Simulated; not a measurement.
# Simulated STM of Rh(110) with every third atom of each close-packed row removed, part 3 of 4

What would an STM show on Rh(110) with every third atom of each close-packed row removed at several biases?

Plane-wave DFT, PBE-D3(BJ), built-in PAW (the session's first sound run).

So far, work function, upper face (eV): step 2 (relaxing the slab) 4.51.

**3. Band densities for the images (continued)**

Level of this step: plane-wave DFT, PBE-D3(BJ), built-in PAW; Tersoff-Hamann images.

Band density in the cb plane at fractional x = 0.000, with atoms of Rh within 0.2 Å of it.

Ten steps, logarithmic in the rise over the least value, from '0' (0.0 Å⁻³) to '9' (1.5 Å⁻³), each cell a mean:
```
00000000000124788863247886325889853100000000
00000000000123576652136665214678752100000000
00000000000012344321013333112345532100000000
00000000000012232210011222101223321000000000
00000000000012344431023443211111110000000000
00000000000123577752136666421111000000000000
00000000000124788973147887521000000000000000
00000000000124789973147887521000000000000000
00000000000124677763136776421110000000000000
00000000000012455431024444211111110000000000
00000000000012232210012222101223321000000000
00000000000012343321013333102345532100000000
00000000000123566642136665213668742100000000
00000000000124688863247886325889853100000000
00000000000124689974236875225899753100000000
00000000000124687863247776325898752100000000
00000000000013456642135554214676532100000000
00000000000012333320012222101333221100000000
00000000000012233220012222001232221100000000
00000000000013455542135554213665532100000000
00000000000124677863147776225898752100000000
00000000000124689974246885225899753100000000
```
Columns run along c (16.0 Å, from fractional 0.12 to 0.84 of the cell), rows up along b (8.1 Å). Atoms in or near the plane, at fractional coordinates: Rh at (0.38, 0.00), Rh at (0.38, 0.33), Rh at (0.38, 0.67), Rh at (0.50, 0.00), Rh at (0.50, 0.33), Rh at (0.50, 0.67), Rh at (0.61, 0.00), Rh at (0.61, 0.33).

By hand: a state at energy E under a flat barrier decays with κ = 0.512 √(barrier in eV) Å⁻¹. For the window at +0.1 V the mean barrier is 4.52 − (+0.05) = 4.47 eV, so κ = 1.08 Å⁻¹ for states at the zone centre; the fit gives 1.19 Å⁻¹. It is larger, as for states with momentum along the surface, which decay faster.

Over the biases and setpoints the corrugation runs from 0.41 to 1.4 Å.

**4. Another functional: hamiltonian.xc = "rpbe"**

This step: plane-wave DFT, RPBE, built-in PAW; Tersoff-Hamann images, but for the change named below.

The geometry is kept and the functional is RPBE; other changes against the main runs: but for the change named below files and no dispersion term, which doesn't act on the electrons.

Input file input.yaml:

```yaml
crystal:
  lattice:
    - [3.8, 0.0, 0.0]
    - [0.0, 8.0610173055, 0.0]
    - [0.0, 0.0, 22.374011537]
  atoms:
    - { symbol: Rh, position: [0.0, 1.7e-09, 0.3799050513] }
    - { symbol: Rh, position: [0.0, 0.3333333317, 0.3799050513] }
    - { symbol: Rh, position: [0.0, 0.6666666667, 0.3799050513] }
    - { symbol: Rh, position: [0.5, 0.1666666667, 0.4399525256] }
    - { symbol: Rh, position: [0.5, 0.5000000017, 0.4399525256] }
    - { symbol: Rh, position: [0.5, 0.8333333317, 0.4399525256] }
    - { symbol: Rh, position: [0.0, -0.0013173906, 0.4978499853] }
    - { symbol: Rh, position: [0.0, 0.3346507239, 0.4978499853] }
    - { symbol: Rh, position: [0.0, 0.6666666667, 0.5003383047] }
    - { symbol: Rh, position: [0.5, 0.1666666667, 0.5617399645] }
    - { symbol: Rh, position: [0.5, 0.5025244542, 0.5594394396] }
    - { symbol: Rh, position: [0.5, 0.8308088792, 0.5594394396] }
    - { symbol: Rh, position: [0.0, 0.0004429549, 0.6132044285] }
    - { symbol: Rh, position: [0.0, 0.3328903784, 0.6132044285] }
kpoints:
  mp_grid: { grid: [16, 8, 1] }
hamiltonian:
  xc: rpbe
scf:
  occupations: { method: fermi_dirac, width: 0.05 }
  convergence: { dr2_threshold: 1.0e-09 }
  n_extra_bands: 28
efield:
  axis: 3
  dipole_correction: true
  ramp_position: 0.97
  ramp_width: 0.06
output:
  band_densities: [{ e_range: [-0.5, 0] }, { e_range: [0, 0.5] }]
  write_potential: true
  write_density: true
  volumetric_format: npy
```

Command:

```sh
dft run input.yaml --threads 4 --pin off --max-ram 12288MiB --backend cpu --events-out ev --progress --plain --runs-dir out
```

Numbers of over 12 decimals in the logs are rounded to 6 here.

What it wrote:

```text
[...]
Crystal: 14 atoms, lattice volume = 685.358 Å³
Basis set: ecut = 420 eV, 13413 PW (Γ)
Bands: 147, of which v1, the nominal top of the filled ones, is band 119 counted from 1 (118 counted from 0)
Symmetry: 4 space group operations
[...]
k-points: 45 of 128
[...]
SCF iter   1: F=—  HF=-89736.251465 eV  |F-HF|=—  |Δ(HF+E_count)|=         —  Δρ=9.39e-3  dr2=1.09e0  ethr=1.77e-3  p=-0.005 e·Å  D=-1.29e-3 V/Å  ΔV_dip=0.03 eV  dr2_dipole=2.77e-2  V_vac-E_F(+/−)=4.42/4.40 eV  ⟨swp⟩=8.1  Hψ=28336  notcnv=0  defer=217
[...]
SCF iter  12: F=-89736.207215 eV  HF=-89736.207215 eV  |F-HF|=6.98e-10  |Δ(HF+E_count)|=   9.58e-9  Δρ=2.32e-7  dr2=6.10e-10  ethr=1.00e-12  p=0.007 e·Å  D=1.75e-3 V/Å  ΔV_dip=-0.04 eV  dr2_dipole=7.18e-13  V_vac-E_F(+/−)=4.35/4.39 eV  ⟨swp⟩=14.7  Hψ=22138  notcnv=0
SCF 1 converged in 12 iterations: F = -89736.207215 eV  dr2 = 6.10e-10
[...]
SCF converged after 12 iterations
Free energy (F): -89736.207215 eV
[...]
Internal energy: -89735.957536 eV  (E = F + TS)
E sigma→0 (E₀):  -89736.082375 eV
Entropy (-TS):   -0.249679 eV (-17.834 meV/atom)
Fermi energy:    3.150358 eV
Dipole field:    D = 0.001746 V/Å  (p = 0.006614 e·Å, saw-weighted, corrected)
Work function:   Φ+ = 4.3481 eV   Φ− = 4.3872 eV
[...]
--- Band table (eV; the first three rows and the last of 45) ---
  k-point 0: bands = [... 115 lower, 3.0612, 3.0638, 3.0995, 3.1348, 3.2757, 3.3947, 3.4031, 3.4058, ... 24 higher]
  k-point 1: bands = [... 115 lower, 3.0585, 3.0754, 3.1260, 3.1780, 3.1894, 3.2445, 3.3268, 3.4844, ... 24 higher]
  k-point 2: bands = [... 115 lower, 2.9960, 3.0154, 3.0952, 3.2009, 3.2334, 3.2565, 3.3656, 3.4482, ... 24 higher]
  k-point 44: bands = [... 115 lower, 2.7277, 2.7415, 3.0275, 3.1134, 3.1239, 3.2123, 3.4143, 3.7054, ... 24 higher]
--- Band densities, each state counted as filled ---
  window                                       electrons  max residual (eV)  cut levels
  e_range: [-0.5, 0]                           13.187500             3.9e-6           0
  e_range: [0, 0.5]                            13.234375             1.8e-4           0
```

The job ended after 2.1 min (4 threads of Intel Xeon Platinum 8488C (Sapphire Rapids), shared host; peak memory 5.3 GiB).

Numbers from this step:

* energy at zero smearing: -89736.0824 eV
* work function, upper face: 4.348 eV
* work function, lower face: 4.387 eV
* dipole along the normal: 0.006614 e·Å
* decay constant at -0.5 V: 1.157 Å⁻¹
* decay constant at +0.5 V: 1.172 Å⁻¹
* step between the vacuum levels: -0.03908 eV

Tip height over the top atom over a1 and a2. Constant current at the density 1.241e-04 e/Å^3, sample bias -0.5 V.

Ten even steps from '0' (2.50 Å) to '9' (3.22 Å):
```
999999888777766777788899999
999988887776666667778888999
888888777666666666677788888
777777666655555555666677777
666666555444444444455566666
555444443333222233334444455
333332222211111111222223333
222111111000000000011111122
111111000000000000000011111
222111111000000000011111122
333332222211111111222223333
555444443333222233334444455
666666555444444444455566666
777777666655555555666677777
888888777666666666677788888
999988887776666667778888999
999999888777766777788899999
999999888777666677788899999
999999888776666667788899999
999999887766655666778899999
999998877665555556677889999
999988877655544555677888999
999988877655544555677888999
999998877665555556677889999
999999887766655666778899999
999999888776666667788899999
999999888777666677788899999
```
Columns: a1 from 0 to 0.963; rows upwards: a2 from 0 to 0.963.

Tip height over the top atom over a1 and a2. Constant current at the density 1.117e-04 e/Å^3, sample bias +0.5 V.

Ten even steps from '_' (1.86 Å) to '@' (3.34 Å):
```
@@@@@@@@@@@@%%%%%%%%################%%%%%%%%@@@@@@@@@@
@@@@@@@@%%%%%%%%%%######********######%%%%%%%%%%@@@@@@
%%%%%%%%%%%%########****************########%%%%%%%%%%
##############******++++++++++++++++******############
************++++++++================++++++++**********
++==============----------::::----------==============
------::::::::::::::................::::::::::::::----
........________________________________________......
______________________________________________________
........________________________________________......
------::::::::::::::................::::::::::::::----
++==============----------::::----------==============
************++++++++================++++++++**********
##############******++++++++++++++++******############
%%%%%%%%%%%%########****************########%%%%%%%%%%
@@@@@@@@%%%%%%%%%%######********######%%%%%%%%%%@@@@@@
@@@@@@@@@@@@%%%%%%%%################%%%%%%%%@@@@@@@@@@
@@@@@@@@@@@@@@%%%%%%%%############%%%%%%%%@@@@@@@@@@@@
@@@@@@@@@@@@@@@@%%%%%%############%%%%%%@@@@@@@@@@@@@@
@@@@@@@@@@@@@@%%%%%%%%############%%%%%%%%@@@@@@@@@@@@
@@@@@@@@@@@@@@%%%%%%################%%%%%%@@@@@@@@@@@@
@@@@@@@@@@@@%%%%%%%%################%%%%%%%%@@@@@@@@@@
@@@@@@@@@@@@%%%%%%%%################%%%%%%%%@@@@@@@@@@
@@@@@@@@@@@@@@%%%%%%################%%%%%%@@@@@@@@@@@@
@@@@@@@@@@@@@@%%%%%%%%############%%%%%%%%@@@@@@@@@@@@
@@@@@@@@@@@@@@@@%%%%%%############%%%%%%@@@@@@@@@@@@@@
@@@@@@@@@@@@@@%%%%%%%%############%%%%%%%%@@@@@@@@@@@@
```
Columns: a1 from 0 to 0.963; rows upwards: a2 from 0 to 0.963.

The work function comes to 4.35 eV, -0.17 eV from the first level.

**5. Another functional: hamiltonian.xc = "lda"**

This step: plane-wave DFT, LDA, built-in PAW; Tersoff-Hamann images, but for the change named below.

The geometry is kept and the functional is LDA; other changes against the main runs: but for the change named below files and no dispersion term, which doesn't act on the electrons.

Changes to input.yaml since step 4:

```diff
@@ -23,3 +23,3 @@
 hamiltonian:
-  xc: rpbe
+  xc: lda
 scf:
```

What it wrote:

```text
[...]
Crystal: 14 atoms, lattice volume = 685.358 Å³
Basis set: ecut = 420 eV, 13413 PW (Γ)
Bands: 147, of which v1, the nominal top of the filled ones, is band 119 counted from 1 (118 counted from 0)
Symmetry: 4 space group operations
[...]
k-points: 45 of 128
[...]
SCF iter   1: F=—  HF=-87888.009065 eV  |F-HF|=—  |Δ(HF+E_count)|=         —  Δρ=1.06e-2  dr2=1.11e0  ethr=1.77e-3  p=-0.005 e·Å  D=-1.29e-3 V/Å  ΔV_dip=0.03 eV  dr2_dipole=2.49e-2  V_vac-E_F(+/−)=4.70/4.67 eV  ⟨swp⟩=8.2  Hψ=30200  notcnv=0  defer=212
[...]
SCF iter  12: F=-87887.906542 eV  HF=-87887.906542 eV  |F-HF|=4.25e-9  |Δ(HF+E_count)|=   2.92e-8  Δρ=2.42e-7  dr2=5.24e-10  ethr=1.00e-12  p=0.010 e·Å  D=2.51e-3 V/Å  ΔV_dip=-0.06 eV  dr2_dipole=7.58e-13  V_vac-E_F(+/−)=4.89/4.94 eV  ⟨swp⟩=15.0  Hψ=22496  notcnv=0
SCF 1 converged in 12 iterations: F = -87887.906542 eV  dr2 = 5.24e-10
[...]
SCF converged after 12 iterations
Free energy (F): -87887.906542 eV
[...]
Internal energy: -87887.658105 eV  (E = F + TS)
E sigma→0 (E₀):  -87887.782324 eV
Entropy (-TS):   -0.248437 eV (-17.746 meV/atom)
Fermi energy:    2.639770 eV
Dipole field:    D = 0.002514 V/Å  (p = 0.009521 e·Å, saw-weighted, corrected)
Work function:   Φ+ = 4.8878 eV   Φ− = 4.9441 eV
[...]
--- Band table (eV; the first three rows and the last of 45) ---
  k-point 0: bands = [... 115 lower, 2.5285, 2.5520, 2.5840, 2.6222, 2.7605, 2.8859, 2.8941, 2.9014, ... 24 higher]
  k-point 1: bands = [... 115 lower, 2.5347, 2.5643, 2.6115, 2.6655, 2.6758, 2.7379, 2.8268, 2.9860, ... 24 higher]
  k-point 2: bands = [... 115 lower, 2.4864, 2.5020, 2.5841, 2.6866, 2.7327, 2.7547, 2.8427, 2.9521, ... 24 higher]
  k-point 44: bands = [... 115 lower, 2.2308, 2.2316, 2.5112, 2.6106, 2.6188, 2.7025, 2.8926, 3.1673, ... 24 higher]
--- Band densities, each state counted as filled ---
  window                                       electrons  max residual (eV)  cut levels
  e_range: [-0.5, 0]                           13.187500             4.0e-6           0
  e_range: [0, 0.5]                            13.390625             6.9e-5           0
```

Wall time 2.2 min (4 threads); peak memory 5.2 GiB.

This step gave:

```
energy at zero smearing        : -87887.7823 eV
work function, upper face      : 4.888 eV
work function, lower face      : 4.944 eV
dipole along the normal        : 0.009521 e·Å
decay constant at -0.5 V       : 1.241 Å⁻¹
decay constant at +0.5 V       : 1.249 Å⁻¹
step between the vacuum levels : -0.05624 eV
```

Tip height over the top atom over a1 and a2. Constant current at the density 1.010e-04 e/Å^3, sample bias -0.5 V.

Values in Å, 12 rows by 16 columns, each cell a mean:
```
3.17 3.16 3.14 3.12 3.08 3.05 3.01 2.99 2.98 3.00 3.03 3.06 3.10 3.13 3.15 3.16
3.05 3.04 3.03 3.00 2.97 2.94 2.91 2.89 2.88 2.89 2.92 2.95 2.99 3.02 3.04 3.05
2.85 2.84 2.83 2.80 2.77 2.75 2.72 2.70 2.70 2.71 2.73 2.76 2.79 2.81 2.83 2.85
2.65 2.64 2.63 2.61 2.59 2.57 2.55 2.54 2.54 2.54 2.56 2.58 2.60 2.62 2.64 2.65
2.72 2.72 2.70 2.68 2.66 2.63 2.61 2.60 2.59 2.60 2.62 2.64 2.67 2.69 2.71 2.72
2.95 2.94 2.93 2.90 2.87 2.84 2.81 2.79 2.79 2.80 2.82 2.85 2.88 2.91 2.93 2.95
3.11 3.11 3.09 3.07 3.03 3.00 2.97 2.94 2.94 2.95 2.98 3.01 3.05 3.08 3.10 3.11
3.19 3.19 3.17 3.14 3.11 3.07 3.03 3.00 3.00 3.01 3.04 3.08 3.12 3.15 3.18 3.19
3.20 3.19 3.17 3.14 3.09 3.05 3.00 2.96 2.95 2.97 3.02 3.06 3.11 3.15 3.18 3.20
3.19 3.18 3.15 3.11 3.06 3.00 2.94 2.90 2.89 2.91 2.96 3.02 3.08 3.13 3.16 3.18
3.19 3.18 3.16 3.12 3.07 3.02 2.96 2.92 2.91 2.93 2.98 3.04 3.09 3.14 3.17 3.19
3.21 3.20 3.18 3.15 3.11 3.06 3.02 2.99 2.98 3.00 3.04 3.08 3.12 3.16 3.19 3.20
```
Columns: a1 from 0 to 0.963; rows upwards: a2 from 0 to 0.963.

Tip height over the top atom over a1 and a2. Constant current at the density 1.011e-04 e/Å^3, sample bias +0.5 V.

Ten even steps from '0' (1.95 Å) to '9' (3.32 Å):
```
999999888877777777888899999
999988887777666677778888999
888888777666666666677788888
777777666655555555666677777
666665555444444444455556666
444444433332222223333444444
222222222111111111122222222
000000000000000000000000000
000000000000000000000000000
000000000000000000000000000
222222222111111111122222222
444444433332222223333444444
666665555444444444455556666
777777666655555555666677777
888888777666666666677788888
999988887777666677778888999
999999888877777777888899999
999999988887777778888999999
999999988887777778888999999
999999988887777778888999999
999999988877777777888999999
999999888877777777888899999
999999888877777777888899999
999999988877777777888999999
999999988887777778888999999
999999988887777778888999999
999999988887777778888999999
```
Columns: a1 from 0 to 0.963; rows upwards: a2 from 0 to 0.963.

The work function comes to 4.89 eV, +0.37 eV from the first level.

[end of part 3 of 4]

[Logs are printed without paths, hosts, clocks, repeated set-up lines and the standing remarks that a program may print on its own settings, such as how far it seeks lower states.]

[Hosts, paths, dates, database ids (printed as entryN), source tags and the programs' standing remarks are cut or masked in the printed files.]
